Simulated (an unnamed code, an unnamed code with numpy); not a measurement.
# Band extrema and thermoelectric coefficients of InGa3As4 (ordered alloy, x = 0.75, cubic ordering, run in its primitive cell, cell built by hand), part 2 of 2

Wanted: the gap, valleys, effective masses and constant-relaxation-time transport of InGa3As4 (ordered alloy, x = 0.75, cubic ordering, run in its primitive cell, cell built by hand).

unnamed code; DFT r2SCAN, scalar-relativistic, plane waves, PAW; PAW set soft_1.

So far, gap on the ground-state mesh (eV): step 2 (a first look on a coarse mesh) 0.692; step 3 (rough relaxation) 0.562; step 4 (relaxing the structure) 0.562; step 5 (tight relaxation) 0.566; step 7 (curvature at the band edges) 0.566.

The structure was built from a prototype and need not be the compound's stable phase.

## Step 8: Transport from the interpolated bands (continued)

Rigid bands, constant relaxation time; rows that the mesh does not resolve are left out; x, y and z agree. Transport, by row:

| T (K) | doping (cm^-3, + holes) | mu - E_VBM (eV) | S x (uV/K) | sigma/tau x (1/(Ω m s)) | kappa_e/tau x (W/(m K s)) | S² sigma/tau x (W/(m K² s)) | R_H, B along z (cm³/C) | Lorenz number (1e-8 V²/K²) | conductivity mass (m_e) | minority/majority carriers | mean S with tau ~ 1/DOS (uV/K) |
| --- | --- | --- | --- | --- | --- | --- | --- | --- | --- | --- | --- |
| 300 | -1.00e21 | 1.577 | -26.6 | 1.11e20 | 8.05e14 | 7.82e10 | -0.00562 | 2.43 | 0.255 | 8.30e-29 | -7.1 |
| 300 | -3.00e20 | 1.37 | -48.8 | 4.06e19 | 2.87e14 | 9.66e10 | -0.0187 | 2.35 | 0.208 | 8.40e-25 | 1.6 |
| 300 | -1.00e20 | 1.221 | -43.4 | 1.76e19 | 1.20e14 | 3.31e10 | -0.0547 | 2.27 | 0.16 | 8.10e-22 | 7.8 |
| 300 | 1.00e17 | 0.1438 | 731 | 6.14e15 | 3.42e10 | 3.28e9 | 84.2 | 1.86 | 0.459 | 3.00e-7 | 644.7 |
| 300 | 1.00e18 | 0.0841 | 533 | 6.13e16 | 3.41e11 | 1.74e10 | 8.4 | 1.86 | 0.46 | 3.00e-9 | 447.7 |
| 300 | 3.00e18 | 0.0553 | 439.1 | 1.84e17 | 1.02e12 | 3.54e10 | 2.79 | 1.85 | 0.46 | 3.20e-10 | 355.7 |
| 300 | 1.00e19 | 0.0226 | 338 | 6.09e17 | 3.35e12 | 6.96e10 | 0.823 | 1.83 | 0.463 | 2.70e-11 | 261 |
| 300 | 3.00e19 | -0.01 | 249 | 1.81e18 | 9.79e12 | 1.12e11 | 0.264 | 1.8 | 0.467 | 2.60e-12 | 188.4 |
| 300 | 1.00e20 | -0.0551 | 154.5 | 6.02e18 | 3.28e13 | 1.44e11 | 0.073 | 1.82 | 0.468 | 1.40e-13 | 126.8 |
| 300 | 3.00e20 | -0.1273 | 75.5 | 1.80e19 | 1.20e14 | 1.03e11 | 0.023 | 2.22 | 0.47 | 2.80e-15 | 48.8 |
| 300 | 1.00e21 | -0.2718 | 51.9 | 5.60e19 | 4.21e14 | 1.51e11 | 0.0063 | 2.51 | 0.503 | 3.10e-18 | 18.2 |
| 600 | -1.00e21 | 1.568 | -51.4 | 1.09e20 | 1.52e15 | 2.88e11 | -0.00557 | 2.32 | 0.259 | 6.20e-15 | -13.2 |
| 600 | -3.00e20 | 1.351 | -84.9 | 3.92e19 | 6.07e14 | 2.82e11 | -0.0197 | 2.58 | 0.216 | 1.40e-12 | 10.5 |
| 600 | -1.00e20 | 1.194 | -78.5 | 1.65e19 | 3.03e14 | 1.02e11 | -0.061 | 3.07 | 0.171 | 8.60e-11 | 42.6 |
| 600 | -3.00e19 | 0.9869 | -52.8 | 7.35e18 | 1.19e14 | 2.05e10 | -0.21 | 2.69 | 0.115 | 1.60e-8 | 14.2 |
| 600 | 1.00e17 | 0.3454 | 139.8 | 1.33e16 | 3.97e12 | 2.60e8 | -77.4 | 49.8 | - | 0.13 | -514.1 |
| 600 | 1.00e18 | 0.2336 | 603.5 | 6.06e16 | 1.53e12 | 2.21e10 | 6.58 | 4.21 | 0.466 | 0.0018 | -10.1 |
| 600 | 3.00e18 | 0.1765 | 524.1 | 1.80e17 | 2.33e12 | 4.93e10 | 2.4 | 2.16 | 0.471 | 2.00e-4 | 363.4 |
| 600 | 1.00e19 | 0.1132 | 422.5 | 5.97e17 | 6.91e12 | 1.07e11 | 0.726 | 1.93 | 0.472 | 1.70e-5 | 355.8 |
| 600 | 3.00e19 | 0.0532 | 329.3 | 1.79e18 | 2.07e13 | 1.94e11 | 0.24 | 1.93 | 0.473 | 1.80e-6 | 273.9 |
| 600 | 1.00e20 | -0.0202 | 229.7 | 5.94e18 | 7.18e13 | 3.13e11 | 0.0704 | 2.01 | 0.474 | 1.30e-7 | 179.8 |
| 600 | 3.00e20 | -0.1087 | 149 | 1.76e19 | 2.37e14 | 3.90e11 | 0.0226 | 2.24 | 0.48 | 7.90e-9 | 96.4 |
| 600 | 1.00e21 | -0.259 | 94.8 | 5.70e19 | 8.02e14 | 5.13e11 | 0.00632 | 2.34 | 0.494 | 1.30e-10 | 50 |
| 900 | -3.00e20 | 1.323 | -114.8 | 3.83e19 | 9.03e14 | 5.06e11 | -0.0199 | 2.62 | 0.221 | 2.40e-8 | 24.2 |
| 900 | -1.00e20 | 1.152 | -116 | 1.61e19 | 4.88e14 | 2.16e11 | -0.0632 | 3.37 | 0.175 | 6.50e-7 | 43 |
| 900 | -3.00e19 | 0.9499 | -97.6 | 6.97e18 | 1.96e14 | 6.64e10 | -0.218 | 3.12 | 0.121 | 2.90e-5 | 4.1 |
| 900 | -3.00e18 | 0.6213 | -196.2 | 1.06e18 | 2.42e13 | 4.08e10 | -2.1 | 2.54 | 0.0813 | 0.02 | -145 |
| 900 | -1.00e18 | 0.5304 | -243.2 | 4.42e17 | 2.01e13 | 2.62e10 | -5.1 | 5.06 | - | 0.16 | -217.3 |
| 900 | -1.00e17 | 0.4648 | -207.8 | 2.31e17 | 2.92e13 | 9.99e9 | -8.81 | 14 | - | 0.82 | -278.2 |
| 900 | 1.00e17 | 0.449 | -173.5 | 2.02e17 | 3.27e13 | 6.10e9 | -9.45 | 17.9 | - | 0.82 | -293.4 |
| 900 | 1.00e18 | 0.3889 | 92.3 | 1.53e17 | 4.24e13 | 1.30e9 | -7.02 | 30.8 | - | 0.18 | -346.6 |
| 900 | 3.00e18 | 0.3166 | 419.6 | 2.14e17 | 3.26e13 | 3.77e10 | -0.0974 | 16.9 | 0.406 | 0.029 | -364.7 |
| 900 | 1.00e19 | 0.2244 | 464 | 6.00e17 | 2.13e13 | 1.29e11 | 0.595 | 3.94 | 0.471 | 0.0027 | -96.4 |
| 900 | 3.00e19 | 0.1369 | 386.5 | 1.77e18 | 3.61e13 | 2.64e11 | 0.225 | 2.27 | 0.479 | 2.90e-4 | 219.3 |
| 900 | 1.00e20 | 0.0347 | 288 | 5.86e18 | 1.11e14 | 4.86e11 | 0.0675 | 2.11 | 0.481 | 2.40e-5 | 216.1 |
| 900 | 3.00e20 | -0.0749 | 203.5 | 1.74e19 | 3.40e14 | 7.23e11 | 0.022 | 2.16 | 0.485 | 1.90e-6 | 141 |
| 900 | 1.00e21 | -0.2406 | 128.8 | 5.75e19 | 1.11e15 | 9.54e11 | 0.00626 | 2.14 | 0.49 | 6.80e-8 | 81.9 |

Mean of the diagonal. Table of Seebeck coefficient by p-type doping:

| p-type doping (cm^-3) | 300 K (μV/K) | 600 K (μV/K) | 900 K (μV/K) |
| --- | --- | --- | --- |
| 1.0e17 | 731 | 140 | -174 |
| 1.0e18 | 533 | 604 | 92.3 |
| 3.0e18 | 439 | 524 | 420 |
| 1.0e19 | 338 | 422 | 464 |
| 3.0e19 | 249 | 329 | 386 |
| 1.0e20 | 154 | 230 | 288 |
| 3.0e20 | 75.5 | 149 | 204 |
| 1.0e21 | 51.9 | 94.8 | 129 |

The density of states has structure finer than the step of the table below, so its rows give means over 0.1 eV, whole bins alone (the curve runs from -1.5 to 2.06 eV). Peaks (eV: height): -1.40: 6.27, -0.98: 6.66.

Table of density of states by energy, zero at the valence-band maximum; means over each step:

| energy (eV) | density of states (states/eV/cell) |
| --- | --- |
| -1.4 | 5.42 |
| -1.3 | 4.69 |
| -1.2 | 4.10 |
| -1.1 | 3.77 |
| -1.0 | 5.82 |
| -0.9 | 4.71 |
| -0.8 | 2.81 |
| -0.7 | 2.21 |
| -0.6 | 1.89 |
| -0.5 | 1.78 |
| -0.4 | 1.80 |
| -0.3 | 1.55 |
| -0.2 | 0.869 |
| -0.1 | 0.589 |
| 0.0 | 0.114 |
| 0.1 | 0 |
| 0.2 | 0 |
| 0.3 | 0 |
| 0.4 | 0 |
| 0.5 | 5.0e-5 |
| 0.6 | 0.00330 |
| 0.7 | 0.00820 |
| 0.8 | 0.0134 |
| 0.9 | 0.0179 |
| 1.0 | 0.0247 |
| 1.1 | 0.0457 |
| 1.2 | 0.114 |
| 1.3 | 0.225 |
| 1.4 | 0.542 |
| 1.5 | 0.704 |
| 1.6 | 0.864 |
| 1.7 | 1.19 |
| 1.8 | 1.52 |
| 1.9 | 1.97 |
| 2.0 | 2.75 |

The hot, lightly doped rows show conduction by both carriers. Its onset is set by the gap, which a semilocal level does not get right.

Settings: bands on 8×8×8 points, 274 star functions (5 a point), sums on 55×55×55; no shift of the gap.

The thermal density-of-states mass of electrons, 0.060 mₑ, differs from 0.037 mₑ from the curvature and the valley count: the sum on the mesh is rough for so light a band.

## Step 9: Summary of results

```json
{
  "gap": "0.566 eV, direct",
  "valence-band maximum": "Γ",
  "conduction-band minimum": "Γ",
  "electron masses (mₑ)": "0.0368, 0.0368, 0.0368",
  "hole masses along [100], from the top branch down (mₑ)": "0.396, 0.396, 0.0358",
  "hole masses along [111], from the top branch down (mₑ)": "0.919, 0.919, 0.0325",
  "Seebeck coefficient at 300 K, p-type 1e19 cm⁻³ (x, y, z)": "338, 338, 338 µV/K"
}
```

What this shows: InGa3As4 (ordered alloy, x = 0.75, cubic ordering, run in its primitive cell, cell built by hand) has a direct gap of 0.57 eV at this level, from Γ to Γ, with conductivity masses of 0.037 mₑ (from the curvature) for electrons and 0.46 mₑ (thermal average) for holes. The conduction valley is nearly isotropic. It turns non-parabolic quickly (1.8 per eV), so the mass rises with filling. The valence top is 3-fold degenerate, so holes have several branches whose masses depend on direction. Spin–orbit coupling, left out here, would split a branch off, which lowers the hole density of states and the p-type Seebeck coefficient. At 1e20 cm⁻³ and 300 K the power factor over τ is larger for holes, by a factor of 4.4; equal relaxation times are assumed, which favours heavy bands. At low doping and high temperature, carriers excited across this gap cut the Seebeck coefficient and raise the Lorenz number. In a two-band k·p picture mₑ/m* = 1 + E_P/E_g, which gives a Kane energy of 15 eV: the mass scales with the gap, so a level that opens the gap makes the electrons heavier. Between 1e17 and 1e18 cm⁻³ the Seebeck coefficient of holes falls by 198 µV/K, the (k/e) ln 10 = 198 µV/K a decade of a non-degenerate gas. The Lorenz number goes from 1.86 there (1.86 for one parabolic band at constant τ) to 2.51 at 1e21 cm⁻³, near the degenerate limit of 2.44, in 1e-8 V²/K². Semilocal functionals usually give gaps that are too small, and light masses that are too light along with them. Spin–orbit coupling is left out, which can shift and split bands of the heavier elements. The PAW files were made for PBE, whichever functional acts on the valence electrons. One small ordered cell stands for the alloy; a random alloy has other splittings and another bowing.

Measured cost of this study's runs, whether or not they are used above (unnamed code, r2SCAN, InGa3As4, 8 atoms, cutoff 500 eV), all on 4 threads of Arm Neoverse V1, shared host:

| run | k-mesh | dense mesh | runs | wall time |
| --- | --- | --- | --- | --- |
| SCF | 4×4×4 | – | 1 | 7.8 s |
| cell relaxation | 4×4×4 | – | 1 | 37 s |
| cell relaxation | 6×6×6 | – | 2 | 33 to 48 s each |
| SCF, dense-mesh levels and bands, from a saved state | 6×6×6 | 8×8×8 | 1 | 47 s |
| SCF and states at listed k-points, from a saved state | 6×6×6 | – | 1 | 2 min |

Each time is that of one step. Some steps read the files of earlier runs, which need not all be listed here.

[Launcher and loader lines and one remark on files are left out of these logs.]

[Logs are printed without paths, hosts, clocks, repeated set-up lines and the standing remarks that a program may print on its own settings, such as how far it seeks lower states.]

[Hosts, paths, dates, database ids (printed as entryN), source tags and the programs' standing remarks are cut or masked in the printed files.]
